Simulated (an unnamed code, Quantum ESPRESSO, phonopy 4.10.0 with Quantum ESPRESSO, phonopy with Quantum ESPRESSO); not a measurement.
## Rb3N (Pm-3m): zone-centre modes from displaced atoms

Is this structure of Rb3N (Pm-3m) stable at the zone centre?

Calculated with Quantum ESPRESSO 7.5; DFT LDA, scalar-relativistic, plane waves, JTH PAW pseudopotentials (first level).

The structure was built from a prototype and need not be the compound's stable phase.

**1. The structure**

Symmetry: Pm-3m, No. 221, cubic system. Conventional cell: a = 5.364 Å, b = 5.364 Å, c = 5.364 Å, α = 90.00°, β = 90.00°, γ = 90.00°. Nearest to N lie 6 Rb at 2.68 Å. Rb has 2 N at 2.68 Å nearest. Farther neighbours and most contacts between anions are not listed.

**2. A probe with smearing**

A cheap run with smearing and empty bands tells whether the crystal has a gap, which sets the smearing width and the k meshes later on.

This step: DFT LDA, scalar-relativistic, plane waves, PAW (unnamed code).

The input, input.yaml:

```yaml
crystal:
  lattice:
    - [5.364, 0.0, 0.0]
    - [0.0, 5.364, 0.0]
    - [0.0, 0.0, 5.364]
  atoms:
    - { symbol: "N", position: [0.0, 0.0, 0.0] }
    - { symbol: Rb, position: [0.5, 0.0, 0.0] }
    - { symbol: Rb, position: [0.0, 0.5, 0.0] }
    - { symbol: Rb, position: [0.0, 0.0, 0.5] }
kpoints:
  mp_grid: { grid: [4, 4, 4] }
hamiltonian:
  xc: lda
scf:
  occupations: { method: gaussian, width: 0.1 }
output:
  forces: true
  stress: true
  eigenvalues: true
```

Run with:

```sh
> dft run input.yaml --threads 2 --pin off --max-ram 5120MiB --backend cpu --events-out ev --progress --plain --runs-dir out
```

Numbers of over 12 decimals in the logs are rounded to 6 here.

The log of the run:

```text
Engine: dft, aarch64-unknown-linux-gnu
Pseudopotentials: kind: paw
Pseudopotential: N, paw, valence charge 5, recommended cutoff 420 eV (normal), N.paw
Pseudopotential: Rb, paw, valence charge 9, recommended cutoff 420 eV (normal), Rb.paw
Functional definition: SPW92
  exchange = slater_x
  correlation = pw_c
Crystal: 4 atoms, lattice volume = 154.336 Å³
Basis set: ecut = 420 eV, 2969 PW (Γ)
Bands: 20, of which v1, the nominal top of the filled ones, is band 16 counted from 1 (15 counted from 0)
Symmetry: 48 space group operations
Space group: Pm-3m (ITA 221), of the structure as read, at distance tolerance 5.4e-5 Å
k-points: 10 of 64
Non-local potential: N, projectors of the file, l = 0: 2, l = 1: 2, l = 2: 1
Non-local potential: Rb, projectors of the file, l = 0: 3, l = 1: 2, l = 2: 2
PAW form: soft (Blöchl's): semilocal exchange-correlation on the pseudo side does not see the compensation charge
[...]
E_smearing   = -0.032930  (= −TS)
  E_closure    = 0.000000  (closes the sum)
  Σ components = -9883.878515   (vs F -9883.878515, Δ=0.00e0)
--- Forces (eV/Å), atoms counted from 1 ---
  atom   1  N      0.00000000    -0.00000000     0.00000000
  atom   2  Rb     0.00000000     0.00000000     0.00000000
  atom   3  Rb    -0.00000000     0.00000000    -0.00000000
  atom   4  Rb    -0.00000000     0.00000000     0.00000000
  max |Σ_I F_I| component: 2.50e-30 eV/Å
--- Stress (GPa, compression-positive) ---
        2.379846       0.000000       0.000000
        0.000000       2.379846       0.000000
        0.000000       0.000000       2.379846
  P = ⅓ Tr σ = 2.3798 GPa (23.798 kbar)
--- Band table (eV; the first three rows and the last of 10) ---
  k-point 0: bands = [... 12 lower, -6.7445, 3.0174, 4.8103, 4.8103, 4.8103, 6.2233, 6.2233, 7.4960]
  k-point 1: bands = [... 12 lower, -5.8712, 3.3917, 4.1947, 4.7171, 4.7171, 5.8710, 6.7364, 7.5801]
  k-point 2: bands = [... 12 lower, -5.3903, 3.3791, 4.6214, 4.6375, 4.6375, 4.7869, 7.5424, 7.5675]
  k-point 9: bands = [... 12 lower, -4.4892, 3.0064, 3.0064, 3.0064, 4.8468, 7.4401, 7.4401, 7.4401]
[key lines of the parts left out:]
SCF converged after 8 iterations
Free energy (F): -9883.878515 eV
Fermi energy:    4.610717 eV
```

Wall time 1.1 s (2 threads of Arm Neoverse V1, shared host); peak memory 0.32 GiB; 2 s of CPU time.

Worked out from the results:

- pressure: 2.380 GPa
- volume per atom: 38.58 Å³
- gap on the k-mesh: 0 eV

No gap opens on this mesh, so smearing is kept; the start stands at 2.4 GPa.

**3. Relaxing the cell, Quantum ESPRESSO LDA**

A level has its own equilibrium cell, which is sought here. Plane waves with JTH PAW potentials: the basis doesn't move with the atoms and converges with the cutoff.

This step: DFT LDA, scalar-relativistic, plane waves, JTH PAW pseudopotentials (Quantum ESPRESSO 7.5).

The input, relax.py:

```python
import os
import numpy as np
from ase.io import read, write
from ase.calculators.espresso import Espresso, EspressoProfile
from ase.constraints import FixSymmetry
from ase.optimize import BFGS
from ase.filters import FrechetCellFilter

def calculator(label):
    return Espresso(profile=EspressoProfile(command='mpirun -n 2 pw.x -nk 2', pseudo_dir=os.path.abspath('pseudo')), directory=label,
                    pseudopotentials={'N': 'N.upf', 'Rb': 'Rb.upf'}, kpts=(8, 8, 8),
                    input_data=dict(ecutwfc=50.0, ecutrho=250.0, occupations='smearing', smearing='fd', degauss=0.00735, conv_thr=1e-10,
                                    mixing_beta=0.7, electron_maxstep=200, tprnfor=True, tstress=True))

atoms = read('POSCAR')
atoms.set_constraint(FixSymmetry(atoms, symprec=1e-3))
atoms.calc = calculator('relax')
opt = BFGS(FrechetCellFilter(atoms), trajectory='relax.traj')
if not opt.run(fmax=0.002, steps=80):
    raise RuntimeError('relaxation not converged')
print('cell', atoms.cell.cellpar().round(4), 'volume per atom', round(atoms.get_volume() / len(atoms), 4))
```

The input, POSCAR:

```
N  Rb
 1.0000000000000000
     5.3639999999999999    0.0000000000000000    0.0000000000000000
     0.0000000000000000    5.3639999999999999    0.0000000000000000
     0.0000000000000000    0.0000000000000000    5.3639999999999999
 N   Rb 
   1   3
Direct
  0.0000000000000000  0.0000000000000000  0.0000000000000000
  0.5000000000000000  0.0000000000000000  0.0000000000000000
  0.0000000000000000  0.5000000000000000  0.0000000000000000
  0.0000000000000000  0.0000000000000000  0.5000000000000000
```

Run with:

```sh
> python relax.py
```

The log of the run:

```text
[clock times left out]
Step          Energy          fmax
BFGS:    0    -9869.111059        0.711746
BFGS:    1    -9869.132665        0.677571
BFGS:    2    -9869.363837        0.094562
BFGS:    3    -9869.370384        0.014491
BFGS:    4    -9869.370742        0.000341
cell [ 5.7078  5.7078  5.7078 90.     90.     90.    ] volume per atom 46.488
```

Step by step:

```
step  energy less that of the first step (eV)  volume (Å³)
   1                                   0.0000       154.34
   2                                  -0.0216       155.52
   3                                  -0.2528       180.69
   4                                  -0.2593       185.14
   5                                  -0.2597       185.95
```

```
conventional cell, symmetrised  before  after   change
                         a (Å)   5.364  5.708   +6.4 %
                         b (Å)   5.364  5.708   +6.4 %
                         c (Å)   5.364  5.708   +6.4 %
              volume (Å³/atom)   38.58  46.49  +20.5 %
```

Final coordinates:

```
N Rb
1.0
     5.70778    0.00000    0.00000
     0.00000    5.70778    0.00000
     0.00000    0.00000    5.70778
N Rb
1 3
Direct
  0.00000 0.00000 0.00000
  0.50000 0.00000 0.00000
  0.00000 0.50000 0.00000
  0.00000 0.00000 0.50000
```

Numbers from this step:

```yaml
volume_per_atom: 46.49 Å³
```

The free energy falls by 64.9 meV an atom, and the optimiser's largest gradient, the cell's included, ends at 3.4e-4 eV/Å.

**4. Displaced cells, Quantum ESPRESSO LDA (own cell)**

At the zone centre all cells move alike, so single atoms of the unit cell are moved, by 0.03 Å along the few directions that symmetry leaves unlike.

The input, forces.py:

```python
import os
import numpy as np
from ase.io import read, write
from ase.calculators.espresso import Espresso, EspressoProfile
from glob import glob

def calculator(label):
    return Espresso(profile=EspressoProfile(command='mpirun -n 2 pw.x -nk 2', pseudo_dir=os.path.abspath('pseudo')), directory=label,
                    pseudopotentials={'N': 'N.upf', 'Rb': 'Rb.upf'}, kpts=(8, 8, 8),
                    input_data=dict(ecutwfc=50.0, ecutrho=250.0, occupations='smearing', smearing='fd', degauss=0.00735, conv_thr=1e-10,
                                    mixing_beta=0.7, electron_maxstep=200, tprnfor=True, tstress=False))

forces = []
for name in sorted(glob('POSCAR-*')):
    atoms = read(name, format='vasp')
    atoms.calc = calculator(name.replace('POSCAR', 'disp'))
    forces.append(atoms.get_forces())
    print(name, 'energy', round(atoms.get_potential_energy(), 6), 'eV  largest force', round(float(abs(forces[-1]).max()), 5), 'eV/A', flush=True)
np.save('forces.npy', np.array(forces))
```

The input, POSCAR:

```
N  Rb
 1.0000000000000000
     5.7077756999999982    0.0000000000000000    0.0000000000000000
     0.0000000000000000    5.7077756999999982    0.0000000000000000
     0.0000000000000000    0.0000000000000000    5.7077756999999982
 N   Rb 
   1   3
Direct
  0.0000000000000000  0.0000000000000000  0.0000000000000000
  0.4999999999999999  0.0000000000000000  0.0000000000000000
  0.0000000000000000  0.4999999999999999  0.0000000000000000
  0.0000000000000000  0.0000000000000000  0.4999999999999999
```

The input, displace.py:

```python
import phonopy
from phonopy.interface.calculator import read_crystal_structure, write_supercells_with_displacements

cell, info = read_crystal_structure('POSCAR', interface_mode='vasp')
ph = phonopy.Phonopy(cell, supercell_matrix=[1, 1, 1], primitive_matrix='P')
ph.generate_displacements(distance=0.03)
write_supercells_with_displacements('vasp', ph.supercell, ph.supercells_with_displacements)
ph.save('phonopy_disp.yaml')
print(len(ph.supercells_with_displacements), 'displaced supercells of', len(ph.supercell), 'atoms')
```

Run with:

```sh
> python displace.py
> python forces.py
```

The log of the run:

```text
POSCAR-001 energy -9869.37002 eV  largest force 0.04893 eV/A
POSCAR-002 energy -9869.370023 eV  largest force 0.05945 eV/A
```

The largest force components lie between 0.049 and 0.059 eV/Å.

**5. Force constants by phonopy, Quantum ESPRESSO LDA (own cell)**

Forces over shifts give the constants, symmetry fills in the rest, and the drift of the forces is removed so that the acoustic modes vanish at Γ.

The input, phonons.py:

```python
import numpy as np
import phonopy

ph = phonopy.load('phonopy_disp.yaml', produce_fc=False, is_nac=False)
f = np.load('forces.npy')
ph.forces = f - f.mean(axis=1, keepdims=True)
ph.produce_force_constants()
ph.symmetrize_force_constants()
ph.run_qpoints([[0, 0, 0]])
print('THz', np.round(ph.qpoints.frequencies[0], 3))
ph.set_irreps([0, 0, 0], degeneracy_tolerance=0.05)
ph.show_irreps()
```

Run with:

```sh
> python phonons.py
```

The log of the run:

```text
THz [-0.     0.     0.     0.786  0.786  0.786  2.09   2.09   2.09   5.77
  5.77   5.77 ]

-------------------------------
  Irreducible representations
-------------------------------
q-point: [0. 0. 0.]
Point group: m-3m
Point group at q-point: m-3m

Original rotation matrices:

     1         2         3         4         5         6
 --------  --------  --------  --------  --------  --------
  1  0  0  -1  0  0   0 -1  0   0  1  0  -1  0  0   1  0  0
  0  1  0   0 -1  0   1  0  0  -1  0  0   0 -1  0   0  1  0
  0  0  1   0  0 -1   0  0  1   0  0 -1   0  0  1   0  0 -1

     7         8         9        10        11        12
 --------  --------  --------  --------  --------  --------
  0  1  0   0 -1  0   1  0  0  -1  0  0   0 -1  0   0  1  0
 -1  0  0   1  0  0   0 -1  0   0  1  0  -1  0  0   1  0  0
  0  0  1   0  0 -1   0  0 -1   0  0  1   0  0 -1   0  0  1

    13        14        15        16        17        18
 --------  --------  --------  --------  --------  --------
 -1  0  0   1  0  0   0  1  0   0 -1  0   0  0  1   0  0 -1
  0  1  0   0 -1  0   1  0  0  -1  0  0   1  0  0  -1  0  0
  0  0 -1   0  0  1   0  0 -1   0  0  1   0  1  0   0 -1  0

    19        20        21        22        23        24
 --------  --------  --------  --------  --------  --------
  0  0  1   0  0 -1   0  0  1   0  0 -1   0  0  1   0  0 -1
  0 -1  0   0  1  0  -1  0  0   1  0  0   0  1  0   0 -1  0
  1  0  0  -1  0  0   0 -1  0   0  1  0  -1  0  0   1  0  0

    25        26        27        28        29        30
 --------  --------  --------  --------  --------  --------
  0  0 -1   0  0  1   0  0 -1   0  0  1   0  0 -1   0  0  1
  1  0  0  -1  0  0   0 -1  0   0  1  0  -1  0  0   1  0  0
  0 -1  0   0  1  0  -1  0  0   1  0  0   0  1  0   0 -1  0

    31        32        33        34        35        36
 --------  --------  --------  --------  --------  --------
  0  0 -1   0  0  1   0  1  0   0 -1  0   1  0  0  -1  0  0
[...]
37        38        39        40        41        42
 --------  --------  --------  --------  --------  --------
[...]
43        44        45        46        47        48
 --------  --------  --------  --------  --------  --------
[...]
Transformation matrix:

 1.000  0.000  0.000
 0.000  1.000  0.000
 0.000  0.000  1.000

Rotation matrices after transformation matrix:

     E         i        C4        S4       C4^2       sgh
 --------  --------  --------  --------  --------  --------
[...]
C4        S4       C4^2       sgh       C2        sgd
 --------  --------  --------  --------  --------  --------
[...]
C4^2       sgh       C2        sgd       C3        S6
 --------  --------  --------  --------  --------  --------
[...]
C2        sgd       C3        S6        C4        S4
 --------  --------  --------  --------  --------  --------
[...]
C3        S6        C2        sgd       C3        S6
 --------  --------  --------  --------  --------  --------
[...]
C4        S4        C3        S6        C4        S4
 --------  --------  --------  --------  --------  --------
[...]
0  1  0   0 -1  0   0  0  1   0  0 -1   0  0  1   0  0 -1
  1  0  0  -1  0  0   1  0  0  -1  0  0   0 -1  0   0  1  0

    C3        S6        C2        sgd       C3        S6
 --------  --------  --------  --------  --------  --------
  0 -1  0   0  1  0  -1  0  0   1  0  0   0 -1  0   0  1  0
  0  0  1   0  0 -1   0  0  1   0  0 -1   0  0 -1   0  0  1
 -1  0  0   1  0  0   0  1  0   0 -1  0   1  0  0  -1  0  0

    C2        sgd       C3        S6        C4        S4
 --------  --------  --------  --------  --------  --------
 -1  0  0   1  0  0   0  1  0   0 -1  0   1  0  0  -1  0  0
  0  0 -1   0  0  1   0  0 -1   0  0  1   0  0 -1   0  0  1
  0 -1  0   0  1  0  -1  0  0   1  0  0   0  1  0   0 -1  0

Character table:

  1 (  -0.000): T1u
    ( 3,   0.0) ( 3, 180.0) ( 1,   0.0) ( 1, 180.0) ( 1, 180.0) ( 1,   0.0)
    ( 1,   0.0) ( 1, 180.0) ( 1, 180.0) ( 1,   0.0) ( 1, 180.0) ( 1,   0.0)
    ( 1, 180.0) ( 1,   0.0) ( 1, 180.0) ( 1,   0.0) ( 0,   0.0) ( 0,   0.0)
    ( 1, 180.0) ( 1,   0.0) ( 0,   0.0) ( 0,   0.0) ( 1,   0.0) ( 1, 180.0)
    ( 0,   0.0) ( 0,   0.0) ( 1, 180.0) ( 1,   0.0) ( 0,   0.0) ( 0,   0.0)
    ( 1,   0.0) ( 1, 180.0) ( 0,   0.0) ( 0,   0.0) ( 1,   0.0) ( 1, 180.0)
    ( 0,   0.0) ( 0,   0.0) ( 1, 180.0) ( 1,   0.0) ( 0,   0.0) ( 0,   0.0)
    ( 1, 180.0) ( 1,   0.0) ( 0,   0.0) ( 0,   0.0) ( 1,   0.0) ( 1, 180.0)

  4 (   0.786): T2u
    ( 3,   0.0) ( 3, 180.0) ( 1, 180.0) ( 1,   0.0) ( 1, 180.0) ( 1,   0.0)
    ( 1, 180.0) ( 1,   0.0) ( 1, 180.0) ( 1,   0.0) ( 1,   0.0) ( 1, 180.0)
    ( 1, 180.0) ( 1,   0.0) ( 1,   0.0) ( 1, 180.0) ( 0,   0.0) ( 0,   0.0)
    ( 1,   0.0) ( 1, 180.0) ( 0,   0.0) ( 0,   0.0) ( 1, 180.0) ( 1,   0.0)
    ( 0,   0.0) ( 0,   0.0) ( 1,   0.0) ( 1, 180.0) ( 0,   0.0) ( 0,   0.0)
    ( 1, 180.0) ( 1,   0.0) ( 0,   0.0) ( 0,   0.0) ( 1, 180.0) ( 1,   0.0)
    ( 0,   0.0) ( 0,   0.0) ( 1,   0.0) ( 1, 180.0) ( 0,   0.0) ( 0,   0.0)
    ( 1,   0.0) ( 1, 180.0) ( 0,   0.0) ( 0,   0.0) ( 1, 180.0) ( 1,   0.0)

  7 (   2.090): T1u
[...]
10 (   5.770): T1u
    ( 3,   0.0) ( 3, 180.0) ( 1,   0.0) ( 1, 180.0) ( 1, 180.0) ( 1,   0.0)
    ( 1,   0.0) ( 1, 180.0) ( 1, 180.0) ( 1,   0.0) ( 1, 180.0) ( 1,   0.0)
    ( 1, 180.0) ( 1,   0.0) ( 1, 180.0) ( 1,   0.0) ( 0,   0.0) ( 0,   0.0)
    ( 1, 180.0) ( 1,   0.0) ( 0,   0.0) ( 0,   0.0) ( 1,   0.0) ( 1, 180.0)
    ( 0,   0.0) ( 0,   0.0) ( 1, 180.0) ( 1,   0.0) ( 0,   0.0) ( 0,   0.0)
    ( 1,   0.0) ( 1, 180.0) ( 0,   0.0) ( 0,   0.0) ( 1,   0.0) ( 1, 180.0)
    ( 0,   0.0) ( 0,   0.0) ( 1, 180.0) ( 1,   0.0) ( 0,   0.0) ( 0,   0.0)
    ( 1, 180.0) ( 1,   0.0) ( 0,   0.0) ( 0,   0.0) ( 1,   0.0) ( 1, 180.0)
```

Numbers from this step:

| Quantity | Value |
| --- | --- |
| highest optical zone-centre mode (no LO-TO term) | 192.5 cm⁻¹ |
| lowest optical zone-centre mode | 26.22 cm⁻¹ |

No LO-TO term; unit eigenvectors of the mass-weighted matrix. Modes at Γ, with each element's share of the kinetic energy:

```
mode  frequency (cm⁻¹)  symmetry  N %  Rb %
   1               0.0       T1u    5    95
   2               0.0       T1u    5    95
   3               0.0       T1u    5    95
   4              26.2       T2u    0   100
   5              26.2       T2u    0   100
   6              26.2       T2u    0   100
   7              69.7       T1u   12    88
   8              69.7       T1u   12    88
   9              69.7       T1u   12    88
  10             192.5       T1u   82    18
  11             192.5       T1u   82    18
  12             192.5       T1u   82    18
```

Displacements in mode 5 (26.2 cm⁻¹), the largest set to 1:
```
N1   0.00  0.00  0.00
Rb2  0.00  0.47  1.00
Rb3  0.10  0.00 -1.00
Rb4 -0.10 -0.47  0.00
```

Displacements in mode 12 (192.5 cm⁻¹), the largest set to 1:
```
N1   0.00 -0.01  1.00
Rb2  0.00  0.00  0.01
Rb3  0.00  0.00  0.01
Rb4  0.00  0.00 -0.19
```

The lowest optical mode at Γ lies at 26 cm⁻¹.

**6. Summary of results**

| Item | Value |
| --- | --- |
| space group after relaxation | Pm-3m |
| highest optical zone-centre mode (no LO-TO term) (first level) | 192.5 cm⁻¹ |

**Reading.** With Quantum ESPRESSO LDA the optical modes of Rb3N at the zone centre run from 26 to 192 cm⁻¹, so it is stable at Γ. Run on this crystal but set aside and not shown: CP2K LDA DZVP-MOLOPT-SR-GTH (Gaussian sets with semicore s-block shells gave wrong forces in tests; it missed the first level by 0.64 % in the root mean square). These are harmonic frequencies at zero temperature: anharmonic shifts and linewidths and thermal expansion are left out. The functional closes or nearly closes the gap here, so the crystal was run with smearing as for a metal, whatever it is in nature. The structure is a hypothetical one, built on a prototype.

[Host names and launcher messages were left out of these logs when they were recorded.]

[Logs are printed without paths, hosts, clocks, repeated set-up lines and the standing remarks that a program may print on its own settings, such as how far it seeks lower states.]

[Hosts, paths, dates, database ids (printed as entryN), source tags and the programs' standing remarks are cut or masked in the printed files.]
